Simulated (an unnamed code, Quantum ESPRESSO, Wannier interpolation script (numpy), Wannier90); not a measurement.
# Do two codes agree on the Hall response of 2H MnS2 monolayer?, part 2 of 3

Aim: run one cell of 2H MnS2 monolayer through two programs and see how far the Hall conductivities agree.

unnamed code, and Quantum ESPRESSO with Wannier90; PBE, plane waves, spinors with spin–orbit coupling; Wannier interpolation.

So far. Step 4 (Self-consistent run, the unnamed code): The largest moment ends at 1.1 μB, far under the largest typed one. Step 5 (Topological invariants): The lowest 27 bands and the next ones touch, or come too close for this mesh to tell, so no index of the whole zone is read.

## 7. Sums over the zone

Level of this step: Wannier interpolation of PBE plane-wave DFT on spinors with spin-orbit coupling, norm-conserving fully relativistic potentials; rigid bands, intrinsic parts; majority spin along the axis (Wannier interpolation script (numpy)).

The Berry curvature peaks sharply where spin–orbit coupling splits states near the Fermi energy, so the sum is repeated on finer meshes, and a temperature smooths the occupation step.

A script picks the subspace from the projections, lowers the spread by a short descent, and takes spin and orbital operators from the orthonormalised projections. Pairs of states closer than 0.02 eV are damped in the spin and orbital sums (the key broadening serves the optics alone). Meshes are rounded to multiples of the Wannier mesh, and the results are averaged over the point group, which imposes its zeros and equalities. The tops of the windows are set anew from the energies on the Wannier mesh. The cell holds 16.2 Å along the normal, vacuum included. Logs give S/cm of that cell; tables and results give the sheet's conductance, and components with a current or field along the normal have no meaning. The axis is that of the majority spin, which the programs print as a positive magnetization.

Input file berry.in:

```
seed = w
model = projections
fermi_energy = 0.27370
temperature = 100
threads = 4
electrons = 19
moments = -0.000 -0.000 1.102  -0.000 0.000 -0.035  0.000 0.000 -0.035
meshes = 60 60 1  130 130 1  195 195 1
reduce_mesh = true
outer_window = -15.31 11.51
frozen_window = -15.31 3.27
subspace_iterations = 15
spread_steps = 150
start = atomic
broadening = 0.1
plane = -0.5 -0.5 -0.0  1 0 0  0 1 0
plane_points = 61
node_window = 0.2
node_mesh = 14
tight_binding_limit = true
bands_file = bands.tsv
path = 0 0 0  0.5 -0 0  0.33333333 0.33333333 0  0 0 0
check_window = 1.5
```

The run is started by

```sh
$ python berry.py berry.in
```

What it wrote:

```text
Wannier interpolation of Berry-phase quantities

 bands 54, functions 28, k-points 25 (5 5 1), neighbours 8
 states in the outer window: 42 to 45; frozen: 26 to 26
 subspace: Omega_I = 26.6838 A^2 after 15 iterations; least singular value of the projections 1.42e-01; spread descent 87 steps; share on the trial orbitals 0.9664
 total spread 38.7918 A^2
   n      centre (A)                     spread (A^2)
   1    0.0000    0.0012    8.0800     2.8518
   2    0.0000    0.0798    8.0800     2.7891
   3    0.0000    0.0021    8.0800     3.0340
   4    0.0000    0.2054    8.0800     4.1483
   5    0.0000   -0.0083    8.0800     0.6866
   6    0.0000   -0.0102    8.0800     0.7500
[...]
sums are averaged over 12 operations of the point group (6 with time reversal)
 Fermi level of the model for 19 electrons at 100 K: 0.3090 eV (+35 meV from the typed one)

 bands on the path within 1.5 eV of the Fermi level: miss against the run's own, r.m.s. 39.5 meV, largest 186 meV (501 levels)
 model ready after 3 s

 anomalous Hall conductivity at the Fermi level (S/cm)
   mesh            T = 0: yz          zx          xy    |  T: yz          zx          xy       seconds   points summed
   60   60    1          0.0         0.0      -373.8  |         0.0         0.0      -313.7       1.4      3600
  130  130    1          0.0         0.0      -368.7  |         0.0         0.0      -349.6       1.2      3150
  195  195    1          0.0         0.0      -383.3  |         0.0         0.0      -355.2       2.6      6850
 mesh 60 60 1: spin Hall z:xy x:yz y:zx     127.5       1.0      -0.4; orbital     414.9      43.1     373.8; Nernst   0.000   0.000  -0.634
 mesh 130 130 1: spin Hall z:xy x:yz y:zx     150.6       1.0      -0.4; orbital     428.7      43.2     367.6; Nernst   0.000   0.000  -0.452
 mesh 195 195 1: spin Hall z:xy x:yz y:zx     152.3       1.0      -0.4; orbital     429.5      43.2     365.8; Nernst   0.000   0.000  -0.366
 without the off-diagonal position elements, mesh 130 130 1, at T:         0.0         0.0      -351.2
 largest part removed by the averaging on the shifted mesh 60 60 1 (noise of model and mesh): ahc 0, shc 0, ohc 13

 at the Fermi level, T = 100 K: states below 19.000, density of states 3.136 /eV a cell
 anomalous Nernst conductivity yz zx xy (A/(m K)):     0.000     0.000    -0.366
 plasma energies xx yy zz (eV):    1.608    1.608    0.000
 spin moment of the model (muB):    0.000    0.000    1.012
 orbital moment about the atoms (muB):   0.0000   0.0000  -0.0406
 spin Hall conductivity ((hbar/e) S/cm); rows current, columns field
   x         0.0        0.0        0.0
             0.0        0.0        1.0
             0.0        0.4        0.0
   y         0.0        0.0       -1.0
             0.0        0.0        0.0
            -0.4        0.0        0.0
   z         0.0      152.3        0.0
          -152.3        0.0        0.0
             0.0        0.0        0.0
 orbital (atom-centred) Hall conductivity ((hbar/e) S/cm); rows current, columns field
   x         0.0        0.0        0.0
             0.0        0.0       43.2
             0.0     -365.8        0.0
   y         0.0        0.0      -43.2
             0.0        0.0        0.0
           365.8        0.0        0.0
   z         0.0      429.5        0.0
          -429.5        0.0        0.0
             0.0        0.0        0.0
[...]
curvature map on 61 x 61 points: largest |Omega| x y z (A^2)        0.0        0.0     1246.2

 touching points of neighbouring bands within 0.2 eV: 0 found (0 s; the search isn't exhaustive)
    k (fractional)              lower band  E-EF (eV)  Chern number

 done after 11 s
```

It took 11 s on 4 threads of Arm Neoverse V1, shared host; peak memory 0.14 GiB; 30 s of CPU time.

Counting electrons on the dense mesh moves the Fermi energy by +35 meV from the typed one; the mesh and smearing of the self-consistent run and the miss of the model all enter. All sums of the script use the moved value.

The model follows the run's bands within 1.5 eV of the Fermi energy to 39 meV r.m.s. and 186 meV at worst, inside the 50 and 400 meV that were set as limits.

On the meshes from coarse to fine the Hall conductance at 100 K reads -1.308, -1.459 and -1.482 e²/h. The last step changes it by about 2 %.

On the meshes from coarse to fine the spin Hall component z:xy at 100 K reads 0.532, 0.628 and 0.635 (hbar/e) e²/h. The last step changes it by about 1 %.

T = 100 K, mesh [195, 195, 1]. Anomalous Hall conductivity, xy against shift of the Fermi energy, zero at the neutral filling:

```
shift of the Fermi energy (eV)  anomalous Hall conductivity, xy (e²/h)
                         -1.50                                   0.015
                         -1.35                                       0
                         -1.20                                   0.003
                         -1.05                                  -0.047
                         -0.95                                  -0.046
                         -0.80                                  -0.058
                         -0.65                                  -0.065
                         -0.50                                  -0.017
                         -0.35                                   0.456
                         -0.20                                   0.184
                         -0.05                                  -0.852
                          0.00                                   -1.48
                          0.05                                  -0.684
                          0.20                                  -0.151
                          0.35                                  -0.055
                          0.50                                  -0.056
                          0.65                                   0.013
                          0.80                                  -0.073
                          0.95                                   0.093
                          1.05                                    1.27
                          1.20                                    1.08
                          1.35                                   -0.01
                          1.50                                  -0.269
```

T = 100 K, mesh [195, 195, 1]. Spin Hall conductivity, z:xy against shift of the Fermi energy, zero at the neutral filling:

```
shift of the Fermi energy (eV)  spin Hall conductivity, z:xy ((hbar/e) e²/h)
                         -1.50                                        -0.007
                         -1.35                                         0.012
                         -1.20                                         0.013
                         -1.05                                        -0.012
                         -0.95                                         -0.03
                         -0.80                                        -0.039
                         -0.65                                         -0.03
                         -0.50                                        -0.045
                         -0.35                                        -0.309
                         -0.20                                        -0.078
                         -0.05                                         0.385
                          0.00                                         0.635
                          0.05                                         0.322
                          0.20                                         0.086
                          0.35                                         0.043
                          0.50                                         0.017
                          0.65                                         0.037
                          0.80                                        -0.219
                          0.95                                         0.191
                          1.05                                          1.03
                          1.20                                         0.318
                          1.35                                         0.203
                          1.50                                         0.161
```

## 8. SCF on spinors, Quantum ESPRESSO

The second program starts from the same cell and the same pattern of moments (typed as fractions of the valence charge, somewhat larger).

Starting order: parallel moments, majority spin along (0.00, 0.00, 1.00).

Input file scf.in:

```
&control
  calculation = 'scf', prefix = 'w', outdir = './tmp', pseudo_dir = './pseudo'
/
&system
  ibrav = 0, nat = 3, ntyp = 2
  ecutwfc = 82
  occupations = 'smearing', smearing = 'fd', degauss = 0.003675
  nbnd = 39
  noncolin = .true., lspinorb = .true.
  starting_magnetization(1) = 0.400, angle1(1) = 0.0000, angle2(1) = 0.0000
/
&electrons
  conv_thr = 1e-09, mixing_beta = 0.4, mixing_mode = 'plain', electron_maxstep = 100
/
CELL_PARAMETERS angstrom
 3.08316260 0.00000000 0.00000000
 -1.54158130 2.67009714 0.00000000
 0.00000000 0.00000000 16.16000000
ATOMIC_SPECIES
 Mn 1.0 Mn.upf
 S 1.0 S.upf
ATOMIC_POSITIONS crystal
 Mn 0.00000000 -0.00000000 0.50000000
 S 0.33333333 0.66666667 0.58790921
 S 0.33333333 0.66666667 0.41209079
K_POINTS automatic
 8 8 1 0 0 0
```

The run is started by

```sh
$ OMP_NUM_THREADS=1 mpirun -n 4 pw.x -nk 4 -in scf.in > scf.out
```

What it wrote:

```text
[excerpt: banner, timings and solver notes left out]
Program PWSCF v.7.5 starts
     bravais-lattice index     =            0
     lattice parameter (alat)  =       5.8263  a.u.
     unit-cell volume          =     897.7625 (a.u.)^3
     number of atoms/cell      =            3
     number of atomic types    =            2
     number of electrons       =        27.00
     number of Kohn-Sham states=           39
[...]
Called by *egterg:
     Called by h_psi:
     General routines
     Parallel routines
=------------------------------------------------------------------------------=
   JOB DONE.
=------------------------------------------------------------------------------=
=------------------------------------------------------------------------------=
   JOB DONE.
=------------------------------------------------------------------------------=
[key lines of the parts left out:]
total magnetization       =    -0.00     0.00     1.00 Bohr mag/cell
!    total energy              =    -262.04977546 Ry
the Fermi energy is     0.2737 ev
convergence has been achieved in  18 iterations
```

Read from the output:

* Fermi energy: 0.2737 eV
* magnetization: 0, 0, 1 μB
* absolute magnetization: 1.41 μB

The largest moment ends at 1.1 μB, far under the largest typed one.

## 9. Non-self-consistent run

This interface needs every point of a uniform mesh, without symmetry, and many empty states for the outer window.

Input file nscf.in:

```
&control
  calculation = 'nscf', prefix = 'w', outdir = './tmp', pseudo_dir = './pseudo', verbosity = 'low'
/
&system
  ibrav = 0, nat = 3, ntyp = 2
  ecutwfc = 82
  occupations = 'smearing', smearing = 'fd', degauss = 0.003675
  nbnd = 102
  noncolin = .true., lspinorb = .true.
  starting_magnetization(1) = 0.400, angle1(1) = 0.0000, angle2(1) = 0.0000
  nosym = .true., noinv = .true.
/
&electrons
  conv_thr = 1e-09, mixing_beta = 0.4, mixing_mode = 'plain', electron_maxstep = 100, diago_full_acc = .true.
/
CELL_PARAMETERS angstrom
 3.08316260 0.00000000 0.00000000
 -1.54158130 2.67009714 0.00000000
 0.00000000 0.00000000 16.16000000
ATOMIC_SPECIES
 Mn 1.0 Mn.upf
 S 1.0 S.upf
ATOMIC_POSITIONS crystal
 Mn 0.00000000 -0.00000000 0.50000000
 S 0.33333333 0.66666667 0.58790921
 S 0.33333333 0.66666667 0.41209079
K_POINTS crystal
25
 0.0000000000 0.0000000000 0.0000000000 0.04000000
 0.0000000000 0.2000000000 0.0000000000 0.04000000
 0.0000000000 0.4000000000 0.0000000000 0.04000000
 ... (the rest of the uniform mesh)
```

The run is started by

```sh
$ OMP_NUM_THREADS=1 mpirun -n 4 pw.x -nk 4 -in nscf.in > nscf.out
```

What it wrote:

```text
[excerpt: banner, timings and solver notes left out]
[banner, memory and clock lines left out]
     bravais-lattice index     =            0
     lattice parameter (alat)  =       5.8263  a.u.
     unit-cell volume          =     897.7625 (a.u.)^3
     number of atoms/cell      =            3
     number of atomic types    =            2
     number of electrons       =        27.00
     number of Kohn-Sham states=          102
     kinetic-energy cutoff     =      82.0000  Ry
     charge density cutoff     =     328.0000  Ry
[...]
15.7026  15.7100  15.9764  15.9815  16.6526  16.6667  16.7520  16.7721
    16.8207  16.8358  17.4337  17.4391  18.0690  18.0994  18.2837  18.3309
    18.8591  18.9147  19.5651  19.5844  19.7611  19.7893  20.6711  20.6812
    21.0397  21.0916  21.2085  21.2314  21.6978  21.7728  22.7516  22.8080
    23.1786  23.1973  24.1009  24.1260  24.3582  24.3763
     the Fermi energy is     0.2368 ev
     (compare with:     0.2737 eV, computed in scf)
     XML data file, pseudopotentials, collected wavefunctions
```

## 10. The interface to Wannier90

Overlaps between neighbouring points give spreads and the position operator; the spin matrices serve the spin current.

Input file pw2wan.in:

```
&inputpp
  outdir = './tmp', prefix = 'w', seedname = 'w'
  write_mmn = .true., write_amn = .true., write_spn = .true., spn_formatted = .true.
/
```

The run is started by

```sh
$ OMP_NUM_THREADS=1 mpirun -n 4 pw2wannier90.x -in pw2wan.in > pw2wannier90.out
```

What it wrote:

```text
[excerpt: banner, timings and solver notes left out]
[banner, memory and clock lines left out]
     Reading nscf_save data
     ./tmp/w.save/
     IMPORTANT: XC functional enforced from input :
     Exchange-correlation= PBE
                           (   1   4   3   4   0   0   0)
     Any further DFT definition will be discarded
     Please, verify this is what you really want
     Reading collected, re-writing distributed wavefunctions
      Spin CASE ( non-collinear )
  Wannier mode is: standalone
  -----------------
  *** Reading nnkp
  -----------------
[...]
0.000000    0.000000    2.620686  2  1  1    1.000000
[... cut ...]
  *** Compute  A projections
  Number of local k points =       25
  AMN calculated
  ---------------
  *** Compute  M
  ---------------
  Number of local k points =       25
  MMN calculated
  ------------------
  *** Compute  Spin
  ------------------
  Number of local k points =       25
  SPIN calculated
  *** Orbital terms are not computed
  *** SHC terms are not computed
  ----------------
  *** Write bands
  ----------------
  *** Plot info is not printed
  *** Parity info is not printed
  ------------
  *** Stop pp
  ------------
     Internal routines:
     Internal routines:
```

## 11. Wannier90

The subspace is chosen for smoothness across the zone with the frozen states kept; with no localisation steps the functions are the projections of the trial orbitals on that subspace.

Input file w.win:

```
num_wann = 28
num_bands = 94
exclude_bands = 1-8
dis_win_max = 23.07
dis_froz_max = 3.27
dis_num_iter = 100
dis_conv_tol = 1e-7
dis_mix_ratio = 0.8
num_iter = 0
conv_tol = 1e-6
conv_window = 4
num_print_cycles = 50
guiding_centres = true
spinors = true
spn_formatted = true
write_u_matrices = true
begin projections
f=0.000000,-0.000000,0.500000:s;d
f=0.333333,0.666667,0.587909:s;p
f=0.333333,0.666667,0.412091:s;p
end projections
begin unit_cell_cart
ang
 3.08316260 0.00000000 0.00000000
 -1.54158130 2.67009714 0.00000000
 0.00000000 0.00000000 16.16000000
end unit_cell_cart
begin atoms_frac
Mn 0.00000000 -0.00000000 0.50000000
S 0.33333333 0.66666667 0.58790921
S 0.33333333 0.66666667 0.41209079
end atoms_frac
mp_grid = 5 5 1
begin kpoints
 0.0000000000 0.0000000000 0.0000000000
 0.0000000000 0.2000000000 0.0000000000
 0.0000000000 0.4000000000 0.0000000000
 ... (the rest of the uniform mesh)
end kpoints
```

The run is started by

```sh
$ OMP_NUM_THREADS=1 mpirun -n 4 wannier90.x w > wannier90.out
```

What it wrote:

```text
[excerpt: banners, tables of k-points and intermediate centres left out]
                                    SYSTEM
                                    ------
                              Lattice Vectors (Ang)
                    a_1     3.083163   0.000000   0.000000
                    a_2    -1.541581   2.670097   0.000000
                    a_3     0.000000   0.000000  16.160000
                   Unit Cell Volume:     133.03467  (Ang^3)
                        Reciprocal-Space Vectors (Ang^-1)
                    b_1     2.037903   1.176584  -0.000000
[...]
 All done: wannier90 exiting
```

Wannier90's subspace iteration was stopped at its cap, which is common practice; the check of the interpolation is the first test of the model.

Read from the output:

| Quantity | Value |
| --- | --- |
| gauge-invariant spread | 25.31 Å² |
| diagonal spread | 0.05743 Å² |
| off-diagonal spread | 9.425 Å² |
| total spread | 34.79 Å² |

Interpolated by postw90 (geninterp) along a path through the zone, the model misses the run's bands near the Fermi energy by 23 meV r.m.s. (102 meV at most).

[end of part 2 of 3]

[Logs and program files are shortened in this print: banners, set-up blocks, solver, clock and traceback lines can be left out without a mark of their own.]

[Logs are printed without paths, hosts, clocks, repeated set-up lines and the standing remarks that a program may print on its own settings, such as how far it seeks lower states.]

[Hosts, paths, dates, database ids (printed as entryN), source tags and the programs' standing remarks are cut or masked in the printed files.]

[Where a cell is said to come from a database of computed structures, the database is the Materials Project.]

[Lattice constants of own cells that a recipe calls measured were typed without a cited source.]
